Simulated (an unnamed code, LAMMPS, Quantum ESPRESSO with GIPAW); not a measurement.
# B16K2O25: from melt to NMR spectrum

Wanted: shifts and quadrupolar couplings for each kind of site, and the spectra that follow. The system is a borate glass of 43 atoms, B16K2O25.

### 1. A classical quench

A disordered network takes many picoseconds of dynamics to form, which is cheap only with a classical potential.

8 B2O3 and 1 K2O are placed at random in a cube, melted at 3000 K and cooled at 100 K/ps under a pair potential with partial charges, then annealed from 600 K and put through a short minimisation. The parameters are a working set for making starting structures, not a validated force field for this composition.

Contents of glass.data:

```
glass

43 atoms
3 atom types

0 8.1180 xlo xhi
0 8.1180 ylo yhi
0 8.1180 zlo zhi

Masses

1 10.810 # B
2 39.098 # K
3 15.999 # O

Atoms # charge

1 1 1.4175 4.4957 5.1378 2.2109
2 1 1.4175 2.7760 6.1168 6.1598
3 1 1.4175 6.7024 2.8914 2.4505
4 1 1.4175 3.8268 0.9460 1.7412
5 1 1.4175 2.2474 5.0095 2.3943
6 1 1.4175 3.0805 8.0581 0.5100
7 1 1.4175 6.5773 1.3043 7.6914
8 1 1.4175 4.4640 5.2776 5.3330
9 1 1.4175 6.6376 4.7072 2.4643
10 1 1.4175 7.9489 2.5224 3.9808
11 1 1.4175 2.7918 3.4221 4.9147
12 1 1.4175 0.6499 2.9438 2.3280
13 1 1.4175 5.7085 4.0745 4.2779
14 1 1.4175 7.8704 7.8749 6.5013
15 1 1.4175 7.4883 5.5175 5.7765
16 1 1.4175 5.5003 1.9096 4.7155
17 2 0.4725 1.2721 6.8667 7.1865
18 2 0.4725 1.0741 4.6671 6.8140
19 3 -0.9450 1.9693 1.3279 2.9872
20 3 -0.9450 3.4373 2.7354 3.2076
21 3 -0.9450 5.8284 7.2479 5.9208
22 3 -0.9450 3.7766 7.6777 6.8373
23 3 -0.9450 3.3530 2.6251 6.9737
24 3 -0.9450 6.1056 3.2738 6.5783
[... 16 lines left out ...]
41 3 -0.9450 5.8910 7.4013 2.8736
42 3 -0.9450 7.2799 4.1326 7.6447
43 3 -0.9450 3.4661 6.6520 1.6286
```

Contents of in.glass:

```
units metal
atom_style charge
boundary p p p
read_data glass.data
pair_style hybrid/overlay coul/dsf 0.25 8.0 buck 7.0 pedone 4.0
pair_coeff * * coul/dsf
pair_coeff 1 1 buck 484.4 0.35 0.0 # B-B
pair_coeff 1 1 pedone 0.0 1.0 1.0 20.0 # short-range wall
pair_coeff 1 2 pedone 0.0 1.0 1.0 20.0 # short-range wall
pair_coeff 1 3 buck 206941.81 0.124 35.0018 # B-O
pair_coeff 1 3 pedone 0.0 1.0 1.0 0.3 # short-range wall
pair_coeff 2 2 pedone 0.0 1.0 1.0 20.0 # short-range wall
pair_coeff 2 3 buck 2284.77 0.29 0.0 # K-O
pair_coeff 2 3 pedone 0.0 1.0 1.0 0.3 # short-range wall
pair_coeff 3 3 buck 9022.79 0.265 85.0921 # O-O
pair_coeff 3 3 pedone 0.0 1.0 1.0 30.0 # short-range wall
neigh_modify every 1 delay 0 check yes one 4000
minimize 1e-6 1e-6 300 3000
reset_timestep 0
timestep 0.001
velocity all create 3000 2051 mom yes rot yes
thermo_style custom step temp pe press vol density
thermo 5000
fix 1 all nvt temp 3000 3000 0.1
run 20000
unfix 1
timestep 0.002
thermo 1125
dump 1 all custom 2700 quench.dump id type xs ys zs
dump_modify 1 sort id
fix 2 all nvt temp 3000 300 0.1
run 13500
unfix 2
undump 1
thermo 2500
fix 3 all nvt temp 600 300 0.1
run 15000
unfix 3

minimize 1e-10 1e-8 2000 20000
write_dump all custom final.dump id type xs ys zs modify sort id
```

Started as:

```sh
$ lmp -in in.glass -log none -nocite
```

Numbers of over 12 decimals in the logs are rounded to 6 here.

What it wrote:

```text
LAMMPS
  orthogonal box = (0 0 0) to (8.118 8.118 8.118)
  43 atoms
   Step          Temp          E_pair         E_mol          TotEng         Press
         0   0             -19.467283      0             -19.467283      856258.29
       257   0             -478.15777      0             -478.15777     -92.926274
257 steps with 43 atoms
Minimization stats:
  Stopping criterion = energy tolerance
  Energy initial, next-to-last, final =
     -19.467283  -478.157678024169  -478.157769351969
   Step          Temp          PotEng         Press          Volume        Density
         0   3000          -478.15777      32423.824      534.99182      2.0210185
      5000   2993.7932     -464.04546      15462.37       534.99182      2.0210185
     10000   2845.2548     -464.12518      96967.175      534.99182      2.0210185
     15000   2936.9368     -464.32307      48974.354      534.99182      2.0210185
     20000   3073.3519     -460.39538      4252.446       534.99182      2.0210185
20000 steps with 43 atoms
   Step          Temp          PotEng         Press          Volume        Density
     20000   3073.3519     -460.39538      4252.446       534.99182      2.0210185
     20250   3104.5293     -461.64049      126556.71      534.99182      2.0210185
     21375   2454.7966     -465.51179      14218.378      534.99182      2.0210185
     22500   2433.3297     -461.8881      -22583.066      534.99182      2.0210185
     23625   1919.31       -463.86529      35357.209      534.99182      2.0210185
     24750   2438.1838     -469.89717      15193.229      534.99182      2.0210185
     25875   1953.9665     -466.95062      68184.775      534.99182      2.0210185
     27000   1663.1917     -471.86163      35011.929      534.99182      2.0210185
     28125   1085.4401     -472.55842     -26395.366      534.99182      2.0210185
     29250   1098.5268     -471.65113     -33393.318      534.99182      2.0210185
     30375   1023.6156     -475.94895     -35905.812      534.99182      2.0210185
     31500   764.72722     -476.25805     -13217.497      534.99182      2.0210185
     32625   528.43158     -478.2827       7373.5273      534.99182      2.0210185
     33500   339.92155     -479.84231     -27860.076      534.99182      2.0210185
13500 steps with 43 atoms
   Step          Temp          PotEng         Press          Volume        Density
     33500   339.92155     -479.84231     -27860.076      534.99182      2.0210185
     35000   618.0395      -477.31995     -16560.678      534.99182      2.0210185
     37500   494.54758     -478.01904     -32415.327      534.99182      2.0210185
     40000   516.45341     -478.78992     -14727.572      534.99182      2.0210185
     42500   377.53        -478.12664     -14593.022      534.99182      2.0210185
     45000   322.77277     -478.5074      -1755.2314      534.99182      2.0210185
     47500   290.00102     -479.38905     -30123.065      534.99182      2.0210185
     48500   265.30597     -479.49512     -23360.014      534.99182      2.0210185
15000 steps with 43 atoms
   Step          Temp          PotEng         Press          Volume        Density
     48500   265.30597     -479.49512     -23360.014      534.99182      2.0210185
     48545   265.30597     -481.14345     -21882.628      534.99182      2.0210185
45 steps with 43 atoms
Minimization stats:
  Stopping criterion = linesearch alpha is zero
  Energy initial, next-to-last, final =
     -479.495119078255  -481.143446237128  -481.143446237128
```

### 2. Relaxing the model

Shieldings move by ppm for hundredths of an ångström, so the atoms must first be relaxed by DFT. Cell and atoms are free.

This step: DFT, PBE, plane waves, PAW, scalar-relativistic, relaxation; PAW set soft_1 (unnamed code).

Contents of input.yaml:

```yaml
crystal:
  lattice:
    - [8.118, 0.0, 0.0]
    - [0.0, 8.118, 0.0]
    - [0.0, 0.0, 8.118]
  atoms:
    - { symbol: B, position: [0.635823, 0.302536, 0.56633] }
    - { symbol: B, position: [0.454702, 0.736656, 0.797048] }
    - { symbol: B, position: [0.850528, 0.164703, 0.978884] }
    - { symbol: B, position: [0.824154, 0.272536, 0.301245] }
    - { symbol: B, position: [0.803395, 0.859264, 0.393941] }
    - { symbol: B, position: [0.585278, 0.556761, 0.059102] }
    - { symbol: B, position: [0.112804, 0.360993, 0.919305] }
    - { symbol: B, position: [0.739486, 0.621856, 0.613813] }
    - { symbol: B, position: [0.880003, 0.710594, 0.13319] }
    - { symbol: B, position: [0.267407, 0.239071, 0.48656] }
    - { symbol: B, position: [0.612665, 0.041015, 0.776391] }
    - { symbol: B, position: [0.228873, 0.524528, 0.652024] }
    - { symbol: B, position: [0.346382, 0.346875, 0.173404] }
    - { symbol: B, position: [0.046224, 0.99414, 0.582277] }
    - { symbol: B, position: [0.028184, 0.524813, 0.375513] }
    - { symbol: B, position: [0.958342, 0.778842, 0.818044] }
    - { symbol: K, position: [0.381998, 0.812175, 0.352417] }
    - { symbol: K, position: [0.249801, 0.96853, 0.055863] }
    - { symbol: O, position: [0.306158, 0.367353, 0.595075] }
    - { symbol: O, position: [0.999214, 0.6391, 0.251408] }
    - { symbol: O, position: [0.115146, 0.570021, 0.516327] }
    - { symbol: O, position: [0.911948, 0.965668, 0.475821] }
    - { symbol: O, position: [0.741781, 0.065489, 0.888962] }
    - { symbol: O, position: [0.585592, 0.173911, 0.669648] }
    - { symbol: O, position: [0.171595, 0.104147, 0.537413] }
    - { symbol: O, position: [0.72273, 0.733318, 0.482146] }
    - { symbol: O, position: [0.822652, 0.205015, 0.143992] }
    - { symbol: O, position: [0.984495, 0.245613, 0.90439] }
    - { symbol: O, position: [0.315982, 0.262436, 0.32132] }
    - { symbol: O, position: [0.224732, 0.343662, 0.050424] }
    - { symbol: O, position: [0.349766, 0.655589, 0.687465] }
    - { symbol: O, position: [0.519361, 0.895695, 0.770289] }
    - { symbol: O, position: [0.838913, 0.682029, 0.739835] }
    - { symbol: O, position: [0.136827, 0.485005, 0.803418] }
    - { symbol: O, position: [0.965994, 0.770086, 0.988666] }
    - { symbol: O, position: [0.798587, 0.849333, 0.223] }
    - { symbol: O, position: [0.690097, 0.257631, 0.4083] }
    - { symbol: O, position: [0.045178, 0.89792, 0.726242] }
    - { symbol: O, position: [0.506221, 0.653869, 0.939729] }
    - { symbol: O, position: [0.488155, 0.441278, 0.144369] }
    - { symbol: O, position: [0.95702, 0.36857, 0.357668] }
    - { symbol: O, position: [0.671525, 0.46424, 0.615678] }
    - { symbol: O, position: [0.750421, 0.587187, 0.095577] }
  symmetry: { detect: false }
kpoints:
  mp_grid: { grid: [2, 2, 2] }
scf:
  occupations: { method: fermi_dirac, width: 0.05 }
hamiltonian:
  xc: pbe
  pseudopotentials: { kind: paw, paw: { folder: soft_1 } }
output:
  forces: true
  stress: true
relax:
  f_tol: 0.04
  max_steps: 160
  escape_saddle: false
  cell: { stress_tol: 0.4, fix: [] }
```

Started as:

```sh
$ dft run input.yaml --threads 4 --pin off --max-ram 14336MiB --backend cpu --events-out ev --progress --plain --runs-dir out
```

What it wrote:

```text
Engine: dft, aarch64-unknown-linux-gnu
Pseudopotentials: kind: paw
Pseudopotential: B, paw, valence charge 3, recommended cutoff 420 eV (normal), soft_1/B.paw
Pseudopotential: K, paw, valence charge 9, recommended cutoff 420 eV (normal), soft_1/K.paw
Pseudopotential: O, paw, valence charge 6, recommended cutoff 420 eV (normal), soft_1/O.paw
Functional definition: PBE
  parameter kappa = 0.804
  parameter beta = 0.066725
  exchange = pbe_x(kappa = kappa, mu = beta*pi^2/3)
  correlation = pbe_c(beta = beta)
Crystal: 43 atoms, lattice volume = 534.992 Å³
Basis set: ecut = 420 eV, 10443 PW (Γ), exchange–correlation on 120×120×120 points (8 copies of the dense FFT grid, shifted against one another)
Bands: 151, of which v1, the nominal top of the filled ones, is band 108 counted from 1 (107 counted from 0)
Symmetry: 1 space group operations
k-points: 8
Non-local potential: B, projectors of the file, l = 0: 2, l = 1: 2, l = 2: 1
Non-local potential: K, projectors of the file, l = 0: 3, l = 1: 2, l = 2: 2
Non-local potential: O, projectors of the file, l = 0: 2, l = 1: 2, l = 2: 1
PAW form: soft (Blöchl's): semilocal exchange-correlation on the pseudo side does not see the compensation charge
PAW one-centre angular grid: B, 110 points (default); XC on 64 Gauss nodes
PAW one-centre angular grid: K, 110 points (default); XC on 64 Gauss nodes
PAW one-centre angular grid: O, 110 points (default); XC on 64 Gauss nodes
Initial density: superposition of atomic densities (chi_scale 0.1, normalization cell, long waves kept (reshape's long-wave potential 0.61 eV rms))
Initial wavefunctions: pseudopotential atomic-orbital guess
Functional: x = pbe(κ = 0.804, μ = 0.219515), c = pbe(β = 0.066725)
SCF iter   1: F=—  HF=-19803.563351 eV  |F-HF|=—  |Δ(HF+E_count)|=         —  Δρ=1.01e-1  dr2=5.09e1  ethr=3.10e-3  ⟨swp⟩=8.0  Hψ=6159  notcnv=0  defer=118
preconditioner: auto → Resta (q_TF=auto, 2.346 Å⁻¹)  ε∞=3.1  [insulator: Δε(μ)=3.037 eV  Ē_g=16.050 eV  σ=0.050 eV  W_gap=1.00  n_scr=122 (ndim 8)  ℏωp=23.4 eV  f_vac=0.076  D(μ)=0.00/eV (n_scr^D=0)  ε∞_Penn≈3.1]
SCF iter   2: F=—  HF=-19790.156878 eV  |F-HF|=—  |Δ(HF+E_count)|=    1.34e1  Δρ=3.84e-2  dr2=6.53e0  ethr=3.10e-3  ⟨swp⟩=3.0  Hψ=2364  notcnv=0  defer=290
SCF iter   3: F=—  HF=-19788.732022 eV  |F-HF|=—  |Δ(HF+E_count)|=    1.42e0  Δρ=1.69e-2  dr2=1.90e0  ethr=3.02e-3  ⟨swp⟩=4.0  Hψ=3113  notcnv=0  defer=291
SCF iter   4: F=—  HF=-19788.294371 eV  |F-HF|=—  |Δ(HF+E_count)|=   4.38e-1  Δρ=3.39e-3  dr2=8.52e-2  ethr=8.79e-4  ⟨swp⟩=3.8  Hψ=3148  notcnv=0  defer=311
SCF iter   5: F=—  HF=-19788.313512 eV  |F-HF|=—  |Δ(HF+E_count)|=   1.91e-2  Δρ=2.63e-3  dr2=3.02e-2  ethr=3.94e-5  ⟨swp⟩=3.0  Hψ=1671  notcnv=0  defer=311
SCF iter   6: F=—  HF=-19788.309678 eV  |F-HF|=—  |Δ(HF+E_count)|=   3.83e-3  Δρ=7.82e-4  dr2=3.15e-3  ethr=1.40e-5  ⟨swp⟩=2.0  Hψ=1741  notcnv=0  defer=311
SCF iter   7: F=—  HF=-19788.310389 eV  |F-HF|=—  |Δ(HF+E_count)|=   7.12e-4  Δρ=1.78e-4  dr2=1.81e-4  ethr=1.46e-6  ⟨swp⟩=2.0  Hψ=1600  notcnv=0  defer=311
SCF iter   8: F=—  HF=-19788.310495 eV  |F-HF|=—  |Δ(HF+E_count)|=   1.05e-4  Δρ=1.19e-4  dr2=5.78e-5  ethr=8.38e-8  ⟨swp⟩=2.5  Hψ=1731  notcnv=0  defer=311
SCF iter   9: F=—  HF=-19788.310192 eV  |F-HF|=—  |Δ(HF+E_count)|=   3.02e-4  Δρ=2.30e-5  dr2=2.52e-6  ethr=2.68e-8  ⟨swp⟩=2.0  Hψ=1974  notcnv=0  defer=311
SCF iter  10: F=—  HF=-19788.310196 eV  |F-HF|=—  |Δ(HF+E_count)|=   3.54e-6  Δρ=9.19e-6  dr2=3.97e-7  ethr=1.17e-9  ⟨swp⟩=2.0  Hψ=1545  notcnv=0  defer=311
SCF iter  11: F=-19788.310196 eV  HF=-19788.310196 eV  |F-HF|=2.32e-8  |Δ(HF+E_count)|=   2.73e-7  Δρ=4.83e-6  dr2=9.51e-8  ethr=4.63e-11  ⟨swp⟩=5.0  Hψ=3645  notcnv=0
SCF 1 converged in 11 iterations: F = -19788.310196 eV  dr2 = 9.51e-8
[... from here on, the SCF cycles and remarks between the steps are left out, and one step in 2 is shown ...]
[...]
E_local      = -16462.173533  (includes V_loc(G=0)·N_el)
  E_nonlocal   = 1477.901251
  E_hartree    = 6193.885879
  E_xc         = -2566.459778
  E_vxc        = -3205.280358  (∫ρ·V_xc dr)
  E_paw        = -6908.639570  (= ΣΔE_a)
  E_vpaw       = -1216.826269  (= ΣTr[D̂ρ^β])
  E_aug_tail   = 0.020095  (compensation charges beyond the density's cutoff)
  E_ewald      = -7073.723995
  E_smearing   = -0.000000  (= −TS)
  E_closure    = 0.000000  (closes the sum)
  Σ components = -19794.657057   (vs F -19794.657057, Δ=0.00e0)
--- Forces (eV/Å), atoms counted from 1 ---
  atom   1  B      0.00373833     0.00515590    -0.00420173
  atom   2  B      0.00132577     0.00279720    -0.01399604
  atom   3  B     -0.00495468    -0.00429005    -0.00529387
  atom   4  B      0.01743667    -0.00546154     0.00500333
  atom   5  B     -0.03141852    -0.00537564    -0.00035434
  atom   6  B     -0.01845410    -0.00093441    -0.00778837
  atom   7  B     -0.01480253    -0.00543643    -0.00402864
  atom   8  B     -0.00063380    -0.00755687    -0.00411936
  atom   9  B      0.01111763    -0.01231759     0.00624778
  atom  10  B      0.00214404     0.01237735    -0.02316887
  atom  11  B     -0.01034843    -0.01719568    -0.01937197
  atom  12  B     -0.00458050     0.01707804    -0.01073351
  atom  13  B      0.00092881     0.00681191     0.01830515
  atom  14  B     -0.00324074    -0.01436502     0.00259853
[...]
atom  39  O      0.01416492    -0.00165718     0.02386962
  atom  40  O     -0.00591575    -0.00131139    -0.01380288
  atom  41  O     -0.00071580     0.01499459     0.00765613
  atom  42  O      0.00198895     0.00870184     0.00142138
  atom  43  O      0.00102707     0.00288012     0.00231306
  max |Σ_I F_I| component: 3.81e-5 eV/Å
--- Stress (GPa, compression-positive) ---
        0.096091      -0.206420      -0.001130
       -0.206416       0.213114       0.033262
       -0.001127       0.033268       0.001906
  P = ⅓ Tr σ = 0.1037 GPa (1.037 kbar)
--- Relaxed structure (67 steps of the walk, 63 accepted, 5 SCFs on fresh bases) ---
  F+E_penalty+E_count = -19794.65705725 eV   max|allowed force component| = 3.142e-2 eV/Å   (the final SCF, on the basis selected at the relaxed cell)
  cell:  # Å, volume = 548.8309 Å³
    - [8.086950, -1.767580, -0.571111]
    - [-1.767580, 8.783964, 0.456630]
    - [-0.571111, 0.456630, 8.135046]
  atoms:
    - { symbol: B, position: [0.671756, 0.283666, 0.555672] }
    - { symbol: B, position: [0.476210, 0.704810, 0.810623] }
    - { symbol: B, position: [0.772759, 0.205773, 1.001722] }
    - { symbol: B, position: [0.776761, 0.323860, 0.271805] }
    - { symbol: B, position: [0.846090, 0.809406, 0.416489] }
    - { symbol: B, position: [0.586476, 0.592683, 0.088162] }
    - { symbol: B, position: [0.086409, 0.325045, 0.884143] }
    - { symbol: B, position: [0.777868, 0.573056, 0.640465] }
    - { symbol: B, position: [0.910791, 0.731435, 0.161577] }
    - { symbol: B, position: [0.236586, 0.251027, 0.442035] }
    - { symbol: B, position: [0.601031, 0.020981, 0.759138] }
    - { symbol: B, position: [0.228589, 0.476544, 0.618803] }
    - { symbol: B, position: [0.302086, 0.353451, 0.148842] }
    - { symbol: B, position: [0.056043, 0.987247, 0.603268] }
    - { symbol: B, position: [0.053039, 0.560763, 0.364039] }
    - { symbol: B, position: [0.961614, 0.789838, 0.850331] }
    - { symbol: K, position: [0.366491, 0.895109, 0.419645] }
    - { symbol: K, position: [0.325702, 1.062725, -0.00337982] }
    - { symbol: O, position: [0.281315, 0.393107, 0.506320] }
    - { symbol: O, position: [1.055442, 0.694685, 0.262645] }
    - { symbol: O, position: [0.160150, 0.589196, 0.511223] }
    - { symbol: O, position: [0.887789, 0.938085, 0.519361] }
    - { symbol: O, position: [0.651473, 0.072281, 0.916320] }
    - { symbol: O, position: [0.624293, 0.122265, 0.616786] }
    - { symbol: O, position: [0.202952, 0.105267, 0.542705] }
    - { symbol: O, position: [0.782132, 0.648826, 0.484722] }
    - { symbol: O, position: [0.701207, 0.233148, 0.132382] }
    - { symbol: O, position: [0.939422, 0.292002, 0.966488] }
    - { symbol: O, position: [0.234722, 0.235444, 0.273449] }
    - { symbol: O, position: [0.234728, 0.317686, -0.015016] }
    - { symbol: O, position: [0.384349, 0.568992, 0.730322] }
    - { symbol: O, position: [0.501276, 0.859615, 0.729234] }
[...]
- { symbol: O, position: [0.558674, 0.705867, 0.969504] }
    - { symbol: O, position: [0.449621, 0.489829, 0.179868] }
    - { symbol: O, position: [0.954332, 0.404421, 0.309441] }
    - { symbol: O, position: [0.708030, 0.403366, 0.660484] }
    - { symbol: O, position: [0.747798, 0.586049, 0.130893] }
[key lines of the parts left out:]
SCF converged after 5 iterations
Free energy (F): -19794.657057 eV
Fermi energy:    3.912021 eV
```

It took 14 min on 4 threads of Arm Neoverse V1, shared host; peak memory 2 GiB; 54 min of CPU time.

Step by step (22 of 72):

```csv
step,energy less that of the first step (eV),largest force component (eV/Å),pressure (GPa),volume (Å³)
1,0.0000,2.7104,-9.11,534.99
4,-4.6301,0.5404,0.31,526.17
8,-5.2065,0.4191,-0.51,518.65
11,-5.5251,0.6421,0.88,504.78
15,-5.7110,0.0985,0.06,502.43
18,-5.7214,0.0636,-0.02,501.36
21,-5.8376,0.0713,0.00,507.92
25,-5.8470,0.1132,0.07,513.75
28,-5.8560,0.0346,-0.02,513.33
31,-5.9077,0.3324,-0.35,526.19
35,-5.9500,0.1150,-0.09,528.68
38,-6.0109,0.2038,-0.20,528.76
42,-6.1092,0.1368,-0.28,519.95
45,-6.1312,0.1454,-0.01,519.19
48,-6.1396,0.1327,0.00,522.23
52,-6.1471,0.1260,0.00,519.05
55,-6.1589,0.0494,0.00,520.04
58,-6.2281,0.0351,0.13,521.64
62,-6.2187,0.0553,-0.02,534.75
65,-6.2204,0.0325,0.00,535.46
69,-6.2870,0.0656,-0.03,548.29
72*,-6.3469,0.0314,0.10,548.83
```

Relaxation steps marked * repeat the geometry before them on a plane-wave basis chosen anew for their cell, so energy and pressure can jump there. Other such steps can lie between the rows shown. Relaxation steps 13, 25, 49, 52 were tried and not accepted.

```csv
cell as run,before,after,change
a (Å),8.118,8.298,+2.2 %
b (Å),8.118,8.972,+10.5 %
c (Å),8.118,8.168,+0.6 %
α (°),90.00,83.15,-7.6 %
β (°),90.00,98.55,+9.5 %
γ (°),90.00,113.83,+26.5 %
volume (Å³/atom),12.44,12.76,+2.6 %
```

The atoms that moved most (Å, as changes of fractional coordinates times the final cell):

```csv
atom,dx,dy,dz,length
O34,-0.154,-1.020,-0.706,1.250
O27,-1.025,0.456,-0.012,1.122
O26,0.628,-0.846,-0.052,1.055
K17,-0.310,0.787,0.594,1.033
K18,0.481,0.666,-0.482,0.953
O31,0.408,-0.802,0.289,0.945
B3,-0.715,0.509,0.249,0.912
O28,-0.482,0.516,0.552,0.896
```

[end of part 1 of 3]

[Banner, clock, file and message-heading lines were taken out of the pw.x and gipaw.x logs.]

[Logs are printed without paths, hosts, clocks, repeated set-up lines and the standing remarks that a program may print on its own settings, such as how far it seeks lower states.]

[Hosts, paths, dates, database ids (printed as entryN), source tags and the programs' standing remarks are cut or masked in the printed files.]

[Where a shifted k mesh is named, it is that of the shielding runs; field gradients and relaxations by the unnamed code can have run on the unshifted mesh.]

[This study's Quantum ESPRESSO runs used a patched development version (8.0dev).]
